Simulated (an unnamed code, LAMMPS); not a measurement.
# Which site? As in place of Si in amorphous Si (164 atoms), part 2 of 3

Aim: make As in place of Si at several sites of amorphous Si (164 atoms), relax each, and compare their energies.

unnamed code; Kohn-Sham DFT, PBE, PAW (set soft_2), plane waves.

The cell: 164 Si. The quench rate of 200 K/ps is many orders above laboratory rates. The network of bonds at the start is that of the classical potential that made the cell. Sampling is at Γ alone, for a cell whose shortest periodic width is 15 Å.

So far. Step 2 (Single point at the start): The r.m.s. force at the start is 0.24 eV/Å. Step 3 (Relaxation): The relaxation converged after 44 steps, 14.1 eV below its start, with a largest force component of 0.037 eV/Å.

## (4) Single point at the relaxed geometry

One more single point at the end of the walk gives the fuller output and checks the residual forces.

File input.yaml:

```yaml
crystal:
  lattice:
    - [15.0762, 0.0, 0.0]
    - [0.0, 15.0762, 0.0]
    - [0.0, 0.0, 15.0762]
  atoms:
    - { symbol: Si, position: [0.07358, 0.22244, 0.19256] }
    - { symbol: Si, position: [0.45331, 0.68141, 0.43425] }
    - { symbol: Si, position: [0.29642, 0.39339, 0.18781] }
    - { symbol: Si, position: [0.21224, 0.20231, 0.7997] }
    - { symbol: Si, position: [0.59929, 0.68308, 0.83596] }
    - { symbol: Si, position: [0.75002, 0.9213, 0.07811] }
    [... 152 atom lines left out ...]
    - { symbol: Si, position: [0.16883, 0.86484, 0.57598] }
    - { symbol: Si, position: [0.05666, 0.55167, 0.8755] }
    - { symbol: Si, position: [0.49879, 0.08174, 0.67565] }
    - { symbol: Si, position: [0.0506, 0.36508, 0.71004] }
    - { symbol: Si, position: [0.79802, 0.60973, 0.49664] }
    - { symbol: Si, position: [0.67, 0.16424, 0.47654] }
kpoints:
  mp_grid: { grid: [1, 1, 1] }
hamiltonian:
  xc: pbe
scf:
  occupations: { method: gaussian, width: 0.025 }
output:
  forces: true
  stress: true
  populations: true
  dos:
    method: { smearing: { sigma: 0.1 } }
    de: 0.1
    projected: { site_lists: { Si: [Si] } }
  eigenvalues: true
  write_density: true
  write_potential: true
  volumetric_format: npy
  elf: true
```

Launch:

```console
$ dft run input.yaml --threads 4 --pin off --max-ram 8192MiB --backend cpu --events-out ev --progress --plain --runs-dir out
```

Numbers of over 12 decimals in the logs are rounded to 6 here.

The log of the run:

```text
[...]
Crystal: 164 atoms, lattice volume = 3426.697 Å³
Basis set: ecut = 420 eV, 67043 PW (Γ), exchange–correlation on 216×216×216 points (8 copies of the dense FFT grid, shifted against one another)
Bands: 492, of which v1, the nominal top of the filled ones, is band 328 counted from 1 (327 counted from 0)
Symmetry: 1 space group operations
[...]
k-points: 1
[...]
SCF iter   1: F=—  HF=-104227.749396 eV  |F-HF|=—  |Δ(HF+E_count)|=         —  Δρ=3.02e-3  dr2=8.00e-1  ethr=1.77e-3  ⟨swp⟩=6.0  Hψ=2279  notcnv=0  defer=80
[...]
SCF iter   9: F=-104227.663691 eV  HF=-104227.663691 eV  |F-HF|=2.98e-8  |Δ(HF+E_count)|=   7.04e-7  Δρ=8.29e-7  dr2=9.72e-8  ethr=1.52e-11  ⟨swp⟩=26.0  Hψ=5033  notcnv=0
SCF 1 converged in 9 iterations: F = -104227.663691 eV  dr2 = 9.72e-8
[...]
SCF converged after 9 iterations
Free energy (F): -104227.663691 eV
[...]
Internal energy: -104227.663690 eV  (E = F + TS)
E sigma→0 (E₀):  -104227.663691 eV
Entropy (-TS):   -0.000000 eV (-0.000 meV/atom)
Fermi energy:    5.917284 eV
[...]
--- Forces (eV/Å), atoms counted from 1 ---
  atom   1  Si     0.00639612     0.00447441     0.00812240
  atom   2  Si    -0.00386242     0.00734909    -0.00727825
  atom   3  Si    -0.00388331     0.00779449    -0.00385943
  atom   4  Si    -0.00264184    -0.00550497    -0.00193738
  atom   5  Si    -0.00555263    -0.00611461     0.00013066
  atom   6  Si    -0.00607471     0.00638731    -0.00028624
  atom   7  Si    -0.00427837    -0.00743425    -0.00718185
  atom   8  Si     0.00744574    -0.00122379     0.00405302
  atom   9  Si    -0.00232702    -0.00230918     0.00909154
  atom  10  Si     0.00638092     0.00419481     0.00037834
  atom  11  Si     0.00260770    -0.00268797    -0.00478355
  atom  12  Si     0.00193475     0.00280392     0.00056754
  atom  13  Si     0.00355601    -0.00537812     0.00577860
  atom  14  Si     0.00186740     0.00075730    -0.00021433
[...]
atom 163  Si     0.00183027    -0.00187777     0.00058821
  atom 164  Si     0.00023482     0.00336728     0.00439509
  max |Σ_I F_I| component: 4.15e-5 eV/Å
--- Stress (GPa, compression-positive) ---
       -1.037565       0.228313      -1.367980
        0.228313      -1.233824      -0.244279
       -1.367980      -0.244279       0.275487
  P = ⅓ Tr σ = -0.6653 GPa (-6.653 kbar)
--- Band table (eV) ---
[...]
--- Löwdin populations: 164 sites ---
  site symbol       q [e]
     0     Si      3.9112
     1     Si      3.9308
     2     Si      3.9700
[...]
163     Si      3.9542
  spilling = 0.011524 (of n_electrons = 656.000000)
```

Run time: 90 s. Hardware: 4 threads of Arm Neoverse V1, shared host; peak memory 4.4 GiB; 5.9 min of CPU time.

The run gave:

| Property | Result |
| --- | --- |
| free energy | -104227.6637 eV |
| free energy per atom | -635.5345 eV/atom |
| SCF cycles | 9 |
| pressure | -0.6653 GPa |
| r.m.s. force component | 0.00628 eV/Å |
| longest force | 0.04186 eV/Å |
| Fermi energy | 5.917 eV |
| gap (highest filled to lowest empty level) | 0.1695 eV |
| spilling of the projection | 0.01152 |

The mean of these charges, 0.046 e, is only the charge that the projection spills.

Löwdin charges by element and coordination (they lack the spilled electrons, 0.046 e an atom on average):

| element | coordination | atoms | mean charge (e) | spread | least | most |
| --- | --- | --- | --- | --- | --- | --- |
| Si | all | 164 | 0.0461 | 0.0235 | -0.0421 | 0.137 |
| Si | 3 | 2 | 0.0899 | 0.0468 | 0.0432 | 0.137 |
| Si | 4 | 142 | 0.0446 | 0.021 | -0.0421 | 0.108 |
| Si | 5 | 20 | 0.0524 | 0.0305 | -0.0011 | 0.107 |

Density of states as counts of states in windows of 0.5 eV (from the Fermi level), total and the larger projections:

| from (eV) | to (eV) | total | Si p | Si s |
| --- | --- | --- | --- | --- |
| -10 | -9.5 | 25.8 | 8.7 | 17.0 |
| -9.5 | -9 | 29.4 | 10.1 | 19.1 |
| -9 | -8.5 | 22.8 | 8.4 | 14.3 |
| -8.5 | -8 | 17.5 | 6.7 | 10.7 |
| -8 | -7.5 | 22.4 | 9.0 | 13.3 |
| -7.5 | -7 | 23.1 | 10.2 | 12.7 |
| -7 | -6.5 | 22.2 | 10.9 | 11.1 |
| -6.5 | -6 | 22.5 | 12.3 | 10.0 |
| -6 | -5.5 | 22.1 | 13.3 | 8.6 |
| -5.5 | -5 | 22.9 | 15.3 | 7.4 |
| -5 | -4.5 | 26.2 | 19.6 | 6.3 |
| -4.5 | -4 | 28.7 | 23.9 | 4.5 |
| -4 | -3.5 | 37.3 | 32.6 | 4.3 |
| -3.5 | -3 | 44.4 | 39.8 | 4.1 |
| -3 | -2.5 | 45.4 | 41.2 | 3.6 |
| -2.5 | -2 | 46.6 | 42.7 | 3.2 |
| -2 | -1.5 | 47.5 | 43.8 | 2.9 |
| -1.5 | -1 | 44.0 | 40.5 | 2.6 |
| -1 | -0.5 | 28.7 | 25.9 | 2.1 |
| -0.5 | 0 | 14.5 | 11.8 | 2.2 |
| 0 | 0.5 | 13.8 | 10.0 | 3.0 |
| 0.5 | 1 | 24.6 | 15.8 | 6.6 |
| 1 | 1.5 | 37.4 | 24.0 | 9.2 |
| 1.5 | 2 | 43.2 | 27.8 | 9.3 |
| 2 | 2.5 | 51.1 | 32.8 | 9.5 |
| 2.5 | 3 | 48.7 | 31.2 | 7.8 |

Between -13 and -10 eV lie 63 more states.

The levels nearest the highest filled one (over half full), pooled over k-points and spins:

```
level less the highest filled one (eV)  occupation
                                -0.291           2
                                -0.275           2
                                -0.179           2
                                -0.116           2
                               -0.0924           2
                                     0           2
                                 0.170           0
                                 0.189           0
                                 0.291           0
                                 0.360           0
                                 0.464           0
                                 0.490           0
```

Valence density in the ac plane at fractional y = 0.210, with atoms of Si within 0.2 Å of it. It is the smooth field of the valence electrons, not physical close to the nuclei.

Ten even steps from '0' (0.01 e/Å³) to '9' (0.54 e/Å³), each cell a mean:
```
5666531100001135776887655556689742100111123
4799631000012356655567658998667531122332212
3577642222235666654457666766666432345565321
2345555655688866776679974223467656774246421
1222346731476544677557742112465568876566432
2111123555653211356424531002467666432333332
5421001246653111135665310001345532100012356
6553111135675311112222110001122210000001368
2366311135898531000111221100111111000002465
6664211123566421000124554311112333211123578
4321100001122221111246445643335665433445775
1000000000012344433456446766679975333568864
1000000000113579975433334456667642111357752
0000112222223467753211111235775310000122211
0012357764322222221111111247875210000000000
0013579974322222112344445664355310000000000
0124666532223444334664589984356431100000000
1246753211135786434652366554454433221000000
3555663211247996422468753111111234554210001
5742586433467764211346642100000135765543223
5666899867875432112345431000000136632586444
4433467414763222234554311000001346766676555
5543346545542224555663210000123455433222345
6766433333211135521574211112357753210001124
```
Columns run along a (15.1 Å), rows up along c (15.1 Å). Atoms in or near the plane, at fractional coordinates: Si at (0.07, 0.19), Si at (0.21, 0.80), Si at (0.47, 0.78), Si at (0.50, 0.28), Si at (0.19, 0.09), Si at (0.42, 0.02), Si at (0.86, 0.85), Si at (0.01, 0.64), Si at (0.84, 0.15), Si at (0.65, 0.33).

Electrostatic potential energy in the ac plane at fractional y = 0.210, with atoms of Si within 0.2 Å of it. With pseudopotentials it is smooth inside the atoms' cores, unlike the true potential.

Ten even steps from '0' (-46 eV) to '9' (10 eV), each cell a mean:
```
7324799999999998643588878987557899999999998
8767899999999888889985214786325899999899999
9988899999998644689986224788778999874347999
9987888754578754688878888999987788840005899
9999998400058988885213789999862137874357999
9999998632378999984001689999863247999999999
8899999988889999998667899999998889999999998
2358999998778999999999999999999999999999974
0037999998778899999999999999999999999999861
4578999999888999999998667899999988999999886
9999999999999999999973002799999877899876688
9999999999999999999985214788778888899864578
9999999999999888888999888987446899999988889
9999999999999888889999999998778999999999999
9999888888999999999999999987678999999999999
9998766889999999999987889840016899999999999
9999877899999888999731147840016899999999999
9988889999998888998610037987778999999999999
8621268999988788999876689999999999888899999
8400058999987678999998899999999998522479999
8865687545788889999988889999999997300168999
8999984000489999988888999999999998754688888
9999986323689998522479999999998888999999888
8656899888999997200158999999988888999999999
```
Columns run along a (15.1 Å; values clipped at the 3rd and 97th percentile), rows up along c (15.1 Å). Atoms in or near the plane, at fractional coordinates: Si at (0.07, 0.19), Si at (0.21, 0.80), Si at (0.47, 0.78), Si at (0.50, 0.28), Si at (0.19, 0.09), Si at (0.42, 0.02), Si at (0.86, 0.85), Si at (0.01, 0.64), Si at (0.84, 0.15), Si at (0.65, 0.33).

Between filled and empty levels lie 0.170 eV (at Γ alone); a semilocal functional tends to put such gaps too low. In a disordered cell it changes from sample to sample, and tail or defect levels can set it. Löwdin charges run from -0.04 to +0.14 e, about a mean that is the spilled charge alone. Within 0.4 eV of the Fermi level the largest share is Si p (81 % of the projected weight).

## (5) As on a site of Si, site Si135

The site has 3 bonded neighbours (Si3) at 2.35 Å on average, by cutoffs that count no bonds between two metal atoms or like ions. The change is made in the relaxed cell and the atoms are relaxed again.

File input.yaml:

```yaml
crystal:
  lattice:
    - [15.0762, 0.0, 0.0]
    - [0.0, 15.0762, 0.0]
    - [0.0, 0.0, 15.0762]
  atoms:
    [... atom lines 1 to 131 left out ...]
    - { symbol: Si, position: [0.36898, 0.89021, 0.42511] }
    - { symbol: Si, position: [0.18742, 0.05212, 0.05369] }
    - { symbol: Si, position: [0.29362, 0.29555, 0.61076] }
    - { symbol: As, position: [0.89033, 0.06782, 0.31741] }
    - { symbol: Si, position: [0.79212, 0.44081, 0.28267] }
    - { symbol: Si, position: [0.33232, 0.27384, 0.28237] }
    - { symbol: Si, position: [0.36121, 0.06444, 0.59784] }
    [... atom lines 139 to 164 left out ...]
kpoints:
  mp_grid: { grid: [1, 1, 1] }
hamiltonian:
  xc: pbe
scf:
  occupations: { method: gaussian, width: 0.025 }
output:
  forces: true
  eigenvalues: true
relax:
  f_tol: 0.05
  max_steps: 90
```

The log of the run:

```text
[...]
Crystal: 164 atoms, lattice volume = 3426.697 Å³
Basis set: ecut = 420 eV, 67043 PW (Γ), exchange–correlation on 216×216×216 points (8 copies of the dense FFT grid, shifted against one another)
Bands: 498, of which v1, the nominal top of the filled ones, is band 334 counted from 1 (333 counted from 0)
Symmetry: 1 space group operations
[...]
k-points: 1
[...]
SCF iter   1: F=—  HF=-108448.444856 eV  |F-HF|=—  |Δ(HF+E_count)|=         —  Δρ=3.01e-3  dr2=8.41e-1  ethr=1.77e-3  ⟨swp⟩=6.0  Hψ=2294  notcnv=0  defer=77
[...]
SCF iter   6: F=—  HF=-108448.357138 eV  |F-HF|=—  |Δ(HF+E_count)|=   1.86e-4  Δρ=1.81e-5  dr2=2.96e-5  ethr=2.93e-8  ⟨swp⟩=2.0  Hψ=674  notcnv=0  defer=158
SCF iter   7: F=-108448.357165 eV  HF=-108448.357160 eV  |F-HF|=4.92e-6  |Δ(HF+E_count)|=   2.21e-5  Δρ=7.44e-6  dr2=5.09e-6  ethr=4.44e-9  ⟨swp⟩=17.0  Hψ=3251  notcnv=0
SCF 1 converged in 7 iterations: F = -108448.357165 eV  dr2 = 5.09e-6
[...]
relax step   1: F+E_penalty+E_count = -108448.35716474 eV  Δ(F+E_penalty+E_count) = +0.000e0 eV  max|allowed force component| = 4.729e-1 eV/Å  Δτ_max = 0.0000 Å  (7 SCF iters, dr2 threshold 6.25e-5 eV, accepted)
[...]
relax step   2: F+E_penalty+E_count = -108448.44728670 eV  Δ(F+E_penalty+E_count) = -9.012e-2 eV  max|allowed force component| = 1.430e-1 eV/Å  Δτ_max = 0.0867 Å  (6 SCF iters, dr2 threshold 1.40e-5 eV, accepted)
[...]
relax step   3: F+E_penalty+E_count = -108448.46456950 eV  Δ(F+E_penalty+E_count) = -1.728e-2 eV  max|allowed force component| = 5.001e-2 eV/Å  Δτ_max = 0.0314 Å  (6 SCF iters, accepted)
[...]
relax step   4: F+E_penalty+E_count = -108448.47338178 eV  Δ(F+E_penalty+E_count) = -8.812e-3 eV  max|allowed force component| = 4.325e-2 eV/Å  Δτ_max = 0.0340 Å  (7 SCF iters, accepted)
SCF converged after 7 iterations
Free energy (F): -108448.473382 eV
[...]
Internal energy: -108448.459277 eV  (E = F + TS)
E sigma→0 (E₀):  -108448.466329 eV
Entropy (-TS):   -0.014105 eV (-0.086 meV/atom)
Fermi energy:    5.938877 eV
[...]
Σ components = -108448.473382   (vs F -108448.473382, Δ=0.00e0)
--- Forces (eV/Å), atoms counted from 1 ---
  atom   1  Si    -0.00007635     0.00091208    -0.00004568
  atom   2  Si     0.00050986    -0.00079024    -0.00255576
  atom   3  Si    -0.00901875    -0.00597812     0.00020270
  atom   4  Si    -0.00302897     0.00093494     0.00020340
[...]
atom 164  Si    -0.00421446     0.00305167     0.00334933
  max |Σ_I F_I| component: 2.82e-5 eV/Å
--- Band table (eV) ---
[...]
--- Relaxed structure (4 steps of the walk, 4 accepted, 0 SCFs on fresh bases) ---
  F+E_penalty+E_count = -108448.47338178 eV   max|allowed force component| = 4.325e-2 eV/Å
  atoms:
    - { symbol: Si, position: [0.073545, 0.222219, 0.195162] }
    - { symbol: Si, position: [0.452750, 0.681315, 0.433780] }
    - { symbol: Si, position: [0.295908, 0.393794, 0.188191] }
    - { symbol: Si, position: [0.212145, 0.202311, 0.800452] }
[...]
- { symbol: Si, position: [0.671191, 0.164167, 0.476151] }
```

Elapsed: 4.1 min, on 4 threads; peak memory 4.6 GiB; 16 min of CPU time.

The relaxation converged after 4 steps, 0.116 eV below its start, with a largest force component of 0.043 eV/Å.

A closer look about the As atom, after relaxation: 10 atoms, nearest first, numbered in the order of the input, with positions taken from that point.

| atom | x | y | z | distance (Å) | bonds |
| --- | --- | --- | --- | --- | --- |
| As135 | 0.00 | 0.00 | 0.00 | 0.00 | 3 |
| Si59 | 0.57 | 0.75 | 2.15 | 2.35 | 4 |
| Si49 | -1.92 | 0.94 | -1.10 | 2.40 | 4 |
| Si78 | 1.50 | -0.54 | -1.87 | 2.46 | 4 |
| Si97 | -1.05 | -2.81 | -0.22 | 3.01 | 4 |
| Si118 | -2.48 | -1.36 | -1.51 | 3.21 | 4 |
| Si40 | 0.76 | -2.81 | -1.77 | 3.40 | 4 |
| Si98 | 2.76 | -0.05 | 2.02 | 3.42 | 4 |
| Si82 | -0.63 | -1.00 | 3.23 | 3.44 | 4 |
| Si107 | 0.16 | -2.86 | 1.96 | 3.47 | 4 |

The column of bonds counts only the pairs Si-Si within 2.93 Å, Si-As within 2.77 Å; other neighbours, such as metal atoms beside each other in a compound, aren't counted, and periodic images can show an atom twice.

The largest move is 0.10 Å, by Si59.

(Continued in part 3 of 3.)

[Logs are printed without paths, hosts, clocks, repeated set-up lines and the standing remarks that a program may print on its own settings, such as how far it seeks lower states.]

[Hosts, paths, dates, database ids (printed as entryN), source tags and the programs' standing remarks are cut or masked in the printed files.]
